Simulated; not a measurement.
# From PBEsol to G0W0: CF/CF (chair bilayer)

Aim: the quasiparticle gap of CF/CF (chair bilayer), starting from PBEsol.

Calculated with an electronic-structure code; PBEsol, then G0W0 on it, plane waves, PAW.

## (1) The starting structure

The cell holds 8 atoms: 4 C and 4 F. Cell: a = 2.610 Å, b = 2.610 Å, c = 45.600 Å, α = 90.0°, β = 90.0°, γ = 120.0°. Regions: layer 1 (CF), 4 atoms (2 C and 2 F); layer 2 (CF), 4 atoms (2 C and 2 F). Vacuum lies along c.

Coordinates:

```cif
data_structure
_symmetry_space_group_name_H-M 'P 1'
_symmetry_Int_Tables_number 1
_cell_length_a 2.6100
_cell_length_b 2.6100
_cell_length_c 45.6000
_cell_angle_alpha 90.000
_cell_angle_beta 90.000
_cell_angle_gamma 120.000
_cell_volume 269.01
loop_
_atom_site_label
_atom_site_type_symbol
_atom_site_fract_x
_atom_site_fract_y
_atom_site_fract_z
_atom_site_occupancy
C1 C 0.33333 0.66667 0.44013 1
C2 C 0.66667 0.33333 0.42917 1
F3 F 0.33333 0.66667 0.47039 1
F4 F 0.66667 0.33333 0.39890 1
C5 C 0.00000 0.00000 0.57083 1
C6 C 0.66667 0.33333 0.55987 1
F7 F 0.00000 0.00000 0.60110 1
F8 F 0.66667 0.33333 0.52961 1
```

The start is a generated structure, not a measured one. The Coulomb interaction is cut off across the vacuum.

The logs state that the PAW files were generated under PBE.

## (2) Relaxation

The structure is relaxed first.

This step: DFT, PBEsol-D3(BJ), plane waves, PAW; PAW set soft_1.

input.yaml reads:

```yaml
crystal:
  lattice:
    - [2.61, 0.0, 0.0]
    - [-1.305, 2.2603263039, 0.0]
    - [0.0, 0.0, 45.6]
  atoms:
    - { symbol: C, position: [0.3333333333, 0.6666666667, 0.4401315789] }
    - { symbol: C, position: [0.6666666667, 0.3333333333, 0.4291666667] }
    - { symbol: F, position: [0.3333333333, 0.6666666667, 0.4703947368] }
    - { symbol: F, position: [0.6666666667, 0.3333333333, 0.3989035087] }
    - { symbol: C, position: [0.0, 0.0, 0.5708333333] }
    - { symbol: C, position: [0.6666666667, 0.3333333333, 0.5598684211] }
    - { symbol: F, position: [0.0, 0.0, 0.6010964913] }
    - { symbol: F, position: [0.6666666667, 0.3333333333, 0.5296052632] }
  periodic: [true, true, false]
kpoints:
  mp_grid: { grid: [9, 9, 1] }
hamiltonian:
  xc: pbesol
  dispersion: d3bj
  pseudopotentials: { kind: paw, paw: { folder: soft_1 }, xc_functional: pbe }
scf:
  occupations: { method: fermi_dirac, width: 0.02 }
relax:
  f_tol: 0.01
  max_steps: 100
  cell: {}
output:
  write_density: true
  write_potential: true
  elf: true
  volumetric_format: npy
```

The run is started by

```console
dft run input.yaml --threads 4 --pin off --max-ram 17510MiB --backend cpu --events-out ev --progress --plain --runs-dir out
```

Numbers of over 12 decimals in the logs are rounded to 6 here.

Log:

```text
Engine: dft, aarch64-unknown-linux-gnu
Pseudopotentials: kind: paw
Pseudopotential: C, paw, valence charge 4, recommended cutoff 420 eV (normal), soft_1/C.paw
Pseudopotential: F, paw, valence charge 7, recommended cutoff 420 eV (normal), soft_1/F.paw
Functional definition: PBEsol
  exchange = pbesol_x
  correlation = pbesol_c
Crystal: 8 atoms, lattice volume = 269.015 Å³
Basis set: ecut = 420 eV, 5391 PW (Γ), exchange–correlation on 36×36×640 points (8 copies of the dense FFT grid, shifted against one another)
Bands: 30, of which v1, the nominal top of the filled ones, is band 22 counted from 1 (21 counted from 0)
Symmetry: 6 space group operations
Space group: P3m1 (ITA 156), of the structure as read, at distance tolerance 6.5e-5 Å
k-points: 12 of 81 (time reversal used)
Non-local potential: C, projectors of the file, l = 0: 2, l = 1: 2, l = 2: 1
Non-local potential: F, projectors of the file, l = 0: 2, l = 1: 2, l = 2: 1
PAW form: soft (Blöchl's): semilocal exchange-correlation on the pseudo side does not see the compensation charge
PAW frozen core: C, regenerated for the run's functional, and the local potential with it (the file was generated under x = pbe(κ = 0.804, μ = 0.219515), c = pbe(β = 0.066725))
PAW frozen core: F, regenerated for the run's functional, and the local potential with it (the file was generated under x = pbe(κ = 0.804, μ = 0.219515), c = pbe(β = 0.066725))
PAW one-centre angular grid: C, 110 points (default); XC on 64 Gauss nodes
PAW one-centre angular grid: F, 110 points (default); XC on 64 Gauss nodes
Initial density: superposition of atomic densities (neutral atoms: chi_scale 0, normalization atom)
Initial wavefunctions: pseudopotential atomic-orbital guess
Functional: x = pbesol(κ = 0.804, μ = 0.123457), c = pbesol(β = 0.046)
SCF iter   1: F=—  HF=-4186.275125 eV  |F-HF|=—  |Δ(HF+E_count)|=         —  Δρ=6.16e-2  dr2=4.44e0  ethr=3.10e-3  ⟨swp⟩=11.6  Hψ=2498  notcnv=0
preconditioner: auto → Resta (q_TF=auto, 2.018 Å⁻¹)  ε∞=1.7  [insulator: Δε(μ)=3.477 eV  Ē_g=18.574 eV  σ=0.020 eV  W_gap=1.00  n_scr=28 (ndim 8)  ℏωp=15.0 eV  f_vac=0.738  D(μ)=0.00/eV (n_scr^D=0)  ε∞_Penn≈1.7  vacuum switching on, ρ_ref=2.5e-2 e/Å³]
SCF iter   2: F=—  HF=-4185.092944 eV  |F-HF|=—  |Δ(HF+E_count)|=    1.18e0  Δρ=2.92e-2  dr2=8.18e-1  ethr=3.10e-3  ⟨swp⟩=2.7  Hψ=818  notcnv=0  defer=38
SCF iter   3: F=—  HF=-4184.923792 eV  |F-HF|=—  |Δ(HF+E_count)|=   1.69e-1  Δρ=1.17e-2  dr2=2.21e-1  ethr=1.86e-3  ⟨swp⟩=3.6  Hψ=790  notcnv=0  defer=40
SCF iter   4: F=—  HF=-4184.878283 eV  |F-HF|=—  |Δ(HF+E_count)|=   4.55e-2  Δρ=1.46e-3  dr2=2.29e-3  ethr=5.02e-4  ⟨swp⟩=3.2  Hψ=797  notcnv=0  defer=40
SCF iter   5: F=—  HF=-4184.878221 eV  |F-HF|=—  |Δ(HF+E_count)|=   6.18e-5  Δρ=3.21e-4  dr2=1.77e-4  ethr=5.21e-6  ⟨swp⟩=3.8  Hψ=986  notcnv=0  defer=40
SCF iter   6: F=—  HF=-4184.878217 eV  |F-HF|=—  |Δ(HF+E_count)|=   4.55e-6  Δρ=1.83e-4  dr2=1.07e-4  ethr=4.02e-7  ⟨swp⟩=3.3  Hψ=726  notcnv=0  defer=40
SCF iter   7: F=—  HF=-4184.878201 eV  |F-HF|=—  |Δ(HF+E_count)|=   1.59e-5  Δρ=3.77e-5  dr2=1.50e-6  ethr=2.42e-7  ⟨swp⟩=2.7  Hψ=534  notcnv=0  defer=40
SCF iter   8: F=—  HF=-4184.878281 eV  |F-HF|=—  |Δ(HF+E_count)|=   8.03e-5  Δρ=1.14e-5  dr2=1.31e-7  ethr=3.41e-9  ⟨swp⟩=3.3  Hψ=791  notcnv=0  defer=40
SCF iter   9: F=-4184.878281 eV  HF=-4184.878281 eV  |F-HF|=2.95e-9  |Δ(HF+E_count)|=   9.25e-8  Δρ=3.24e-6  dr2=1.51e-8  ethr=2.27e-10  ⟨swp⟩=12.8  Hψ=3187  notcnv=0
SCF 1 converged in 9 iterations: F = -4184.878281 eV  dr2 = 1.51e-8
  greatest PAW one-centre occupation: 0.933 electrons in one spin orbital (limit 2), on the F atom at site 2 (counted from 0), in its partial waves of l = 0
relax step   1: F+E_penalty+E_count = -4184.87828108 eV  Δ(F+E_penalty+E_count) = +0.000e0 eV  max|allowed force component| = 7.385e-1 eV/Å  Δτ_max = 0.0000 Å  P = -6.776 N/m  Ω = 269.015 Å³  fix = [c, alpha, beta]  reactions: c -0.000 N/m  (9 SCF iters, dr2 threshold 1.00e-7 eV, accepted)
[... from here on, the SCF cycles and remarks between the steps are left out ...]
relax step   2: F+E_penalty+E_count = -4184.93335627 eV  Δ(F+E_penalty+E_count) = -5.508e-2 eV  max|allowed force component| = 2.572e-1 eV/Å  Δτ_max = 0.0316 Å  P = -3.026 N/m  Ω = 265.445 Å³  energy of the carried Pulay correction = +4.512e-3 eV  fix = [c, alpha, beta]  reactions: c -0.000 N/m  (6 SCF iters, dr2 threshold 8.00e-7 eV, accepted)
relax step   3: F+E_penalty+E_count = -4184.94661192 eV  Δ(F+E_penalty+E_count) = -1.326e-2 eV  max|allowed force component| = 1.768e-2 eV/Å  Δτ_max = 0.0253 Å  P = +0.578 N/m  Ω = 262.095 Å³  energy of the carried Pulay correction = +8.800e-3 eV  fix = [c, alpha, beta]  reactions: c +0.000 N/m  (7 SCF iters, dr2 threshold 8.00e-7 eV, accepted)
relax step   4: F+E_penalty+E_count = -4184.94614102 eV  Δ(F+E_penalty+E_count) = +4.709e-4 eV  max|allowed force component| = 1.322e-2 eV/Å  Δτ_max = 0.0052 Å  P = -0.016 N/m  Ω = 262.665 Å³  energy of the carried Pulay correction = +8.066e-3 eV  fix = [c, alpha, beta]  reactions: c -0.000 N/m  (6 SCF iters, dr2 threshold 2.26e-7 eV, accepted)
relax step   5: F+E_penalty+E_count = -4184.94618553 eV  Δ(F+E_penalty+E_count) = -4.451e-5 eV  max|allowed force component| = 3.607e-3 eV/Å  Δτ_max = 0.0023 Å  P = -0.001 N/m  Ω = 262.644 Å³  energy of the carried Pulay correction = +8.093e-3 eV  fix = [c, alpha, beta]  reactions: c -0.000 N/m  (6 SCF iters, dr2 threshold 1.09e-8 eV, accepted)
relax step   6: F+E_penalty+E_count = -4184.93952514 eV  Δ(F+E_penalty+E_count) = +6.660e-3 eV  max|allowed force component| = 3.265e-3 eV/Å  Δτ_max = 0.0000 Å  P = -0.306 N/m  Ω = 262.644 Å³  fix = [c, alpha, beta]  reactions: c -0.000 N/m  stress off target by 3.06e-1 N/m on what of the cell is left free  SCF on the basis re-selected at this cell (its energy is not comparable with the rows above)  (7 SCF iters)
relax step   7: F+E_penalty+E_count = -4184.93995125 eV  Δ(F+E_penalty+E_count) = -4.261e-4 eV  max|allowed force component| = 1.102e-2 eV/Å  Δτ_max = 0.0042 Å  P = +0.007 N/m  Ω = 262.353 Å³  energy of the carried Pulay correction = +3.646e-4 eV  fix = [c, alpha, beta]  reactions: c +0.000 N/m  (6 SCF iters, dr2 threshold 6.34e-8 eV, accepted)
relax step   8: F+E_penalty+E_count = -4184.93994851 eV  Δ(F+E_penalty+E_count) = +2.745e-6 eV  max|allowed force component| = 1.480e-4 eV/Å  Δτ_max = 0.0007 Å  P = +0.000 N/m  Ω = 262.358 Å³  energy of the carried Pulay correction = +3.586e-4 eV  fix = [c, alpha, beta]  reactions: c +0.000 N/m  (5 SCF iters, dr2 threshold 7.59e-9 eV, accepted)
relax step   9: F+E_penalty+E_count = -4184.93963318 eV  Δ(F+E_penalty+E_count) = +3.153e-4 eV  max|allowed force component| = 1.328e-4 eV/Å  Δτ_max = 0.0000 Å  P = -0.006 N/m  Ω = 262.358 Å³  fix = [c, alpha, beta]  reactions: c -0.000 N/m  stress off target by 5.75e-3 N/m on what of the cell is left free  SCF on the basis re-selected at this cell (its energy is not comparable with the rows above)  (5 SCF iters)
basis re-selected at this cell: Δ(F+E_penalty+E_count) = +3.153e-4 eV, ΔP = -0.006 N/m vs the last step (what re-selecting the basis moved, of the pressure what is left beyond the Pulay correction that the steps carried, after the strain that the cell walked since its last selection, with what the two solves' SCF thresholds leave and, on support functions, any second-order correction that the steps lacked; it is no m [...]
WARN: The output density's exchange-correlation potential varies sharply where the density is thin. Do not read a vacuum level from v_tot or v_xc, or from such a field of the output density. On a cell that repeats whose density bears no net charge and no dipole along the vacuum's axis use v_es (v_loc + v_h of the components); under efield.dipole_correction with no amplitude use v_es + v_field, which holds any externa [...]
SCF converged after 5 iterations
Free energy (F): -4184.939633 eV
Harris-Foulkes:  -4184.939633 eV  (|F-HF|=2.18e-10)
Internal energy: -4184.939633 eV  (E = F + TS)
E sigma→0 (E₀):  -4184.939633 eV
Fermi energy:    -6.080576 eV
--- Per-component energies (eV) ---
  E_band       = -766.015219
  E_kinetic    = 1138.645317
  E_local      = -236645.191807  (includes V_loc(G=0)·N_el)
  E_nonlocal   = 441.848136
  E_hartree    = 117618.978771
  E_xc         = -487.863642
  E_vxc        = -619.635307  (∫ρ·V_xc dr)
  E_paw        = -1174.958391  (= ΣΔE_a)
  E_vpaw       = -319.642572  (= ΣTr[D̂ρ^β])
  E_aug_tail   = 0.002750  (compensation charges beyond the density's cutoff)
  E_ewald      = 114923.731704
  E_disp       = -0.386644  (pairwise vdW)
  E_core_change = 0.254173  (= ΣΔE_core)
  E_smearing   = -0.000000  (= −TS)
  E_closure    = 0.000000  (closes the sum)
  Σ components = -4184.939633   (vs F -4184.939633, Δ=0.00e0)
--- Forces (eV/Å), atoms counted from 1 ---
  atom   1  C      0.00000000     0.00000000     0.00003064
  atom   2  C      0.00000000    -0.00000000     0.00000718
  atom   3  F      0.00000000    -0.00000000    -0.00002485
  atom   4  F     -0.00000000     0.00000000     0.00006751
  atom   5  C      0.00000000    -0.00000000     0.00001162
  atom   6  C      0.00000000     0.00000000     0.00007726
  atom   7  F     -0.00000000     0.00000000    -0.00013267
  atom   8  F      0.00000000    -0.00000000    -0.00003529
  max |Σ_I F_I| component: 1.39e-6 eV/Å
--- 2D stress c σ (N/m, compression-positive) ---
       -0.005746      -0.000000      -0.000000
       -0.000000      -0.005746       0.000000
       -0.000000       0.000000      -0.000000
  P = ½ c Tr σ = -0.0057 N/m
--- Band table (eV; the first three rows and the last of 12) ---
  k-point 0: bands = [... 18 lower, -7.5772, -7.5772, -7.5696, -7.5696, -4.6159, -4.3304, -0.1663, -0.1572, ... 4 higher]
  k-point 1: bands = [... 18 lower, -8.3585, -8.3509, -7.8683, -7.8576, -3.9999, -3.7224, -0.0807 (-0.0808°), -0.0513 (-0.0514°), ... 4 higher]
  k-point 2: bands = [... 18 lower, -9.7981, -9.7661, -8.4017, -8.3840, -3.0751, -2.8990, 0.1567 (0.1567°), 0.2926 (0.2927°), ... 4 higher]
  k-point 11: bands = [... 18 lower, -11.3862, -11.3441, -10.7232, -10.7220, 1.3839, 1.4111, 1.4153, 1.4447, ... 4 higher]
  ° read free of the cell's end (the report's vacuum.weakly_bound_levels)
--- Relaxed structure (7 steps of the walk, 7 accepted, 2 SCFs on fresh bases) ---
  F+E_penalty+E_count = -4184.93963318 eV   max|allowed force component| = 1.328e-4 eV/Å   (the final SCF, on the basis selected at the relaxed cell)
  cell:  # Å, volume = 262.3576 Å³
    - [2.577503, 0.0, 0]
    - [-1.288751, 2.232183, 0]
    - [0, 0, 45.6]
  atoms:
    - { symbol: C, position: [0.333333, 0.666667, 0.441096] }
    - { symbol: C, position: [0.666667, 0.333333, 0.430279] }
    - { symbol: F, position: [0.333333, 0.666667, 0.470991] }
    - { symbol: F, position: [0.666667, 0.333333, 0.400378] }
    - { symbol: C, position: [-2.5621499303471103e-17, -1.8503717076008903e-17, 0.569721] }
    - { symbol: C, position: [0.666667, 0.333333, 0.558904] }
    - { symbol: F, position: [-2.643119887502212e-17, -1.8503717076008893e-17, 0.599622] }
    - { symbol: F, position: [0.666667, 0.333333, 0.529009] }
```

The job ended after 18 s (4 threads of Arm Neoverse V2, shared host; peak memory 0.56 GiB; 66 s of CPU time).

The steps of the relaxation:

| step | energy less that of the first step (eV) | largest force component (eV/Å) | volume (Å³) |
| --- | --- | --- | --- |
| 1 | 0.0000 | 0.7385 | 269.01 |
| 2 | -0.0551 | 0.2572 | 265.44 |
| 3 | -0.0683 | 0.0177 | 262.09 |
| 4 | -0.0679 | 0.0132 | 262.67 |
| 5 | -0.0679 | 0.0036 | 262.64 |
| 6* | -0.0612 | 0.0033 | 262.64 |
| 7 | -0.0617 | 0.0110 | 262.35 |
| 8 | -0.0617 | 0.0001 | 262.36 |
| 9* | -0.0614 | 0.0001 | 262.36 |

Relaxation steps marked * repeat the geometry before them on a plane-wave basis chosen anew for their cell, so energy and pressure can jump there.

Forces are held to the 6 operations that the run works with; a distortion that breaks them can't arise in this run.

| cell as run | before | after | change |
| --- | --- | --- | --- |
| a (Å) | 2.610 | 2.578 | -1.2 % |
| b (Å) | 2.610 | 2.578 | -1.2 % |

The atoms that moved most (Å, along periodic axes as changes of fractional coordinates times the final cell, across vacuum about the mean position):

| atom | dx | dy | dz | length |
| --- | --- | --- | --- | --- |
| F7 | 0.000 | 0.000 | -0.067 | 0.067 |
| F4 | 0.000 | 0.000 | 0.067 | 0.067 |
| C5 | 0.000 | 0.000 | -0.051 | 0.051 |
| C2 | 0.000 | 0.000 | 0.051 | 0.051 |
| C6 | 0.000 | 0.000 | -0.044 | 0.044 |
| C1 | 0.000 | 0.000 | 0.044 | 0.044 |
| F3 | 0.000 | 0.000 | 0.027 | 0.027 |
| F8 | 0.000 | 0.000 | -0.027 | 0.027 |

The program's warnings for this run: xc potential rough in thin density.

(Continued in part 2 of 2.)

[Paths, hosts, dates, memory and timing lines, banners, echoed tables and standing remarks are left out of the program output.]

[Logs are printed without paths, hosts, clocks, repeated set-up lines and the standing remarks that a program may print on its own settings, such as how far it seeks lower states.]

[Runs of the session that timed out or met a known fault of the program may be left out.]

[Cells called generated may have been cut or substituted from an entry of the Crystallography Open Database or the Materials Project.]

[Hosts, paths, dates, database ids (printed as entryN), source tags and the programs' standing remarks are cut or masked in the printed files.]
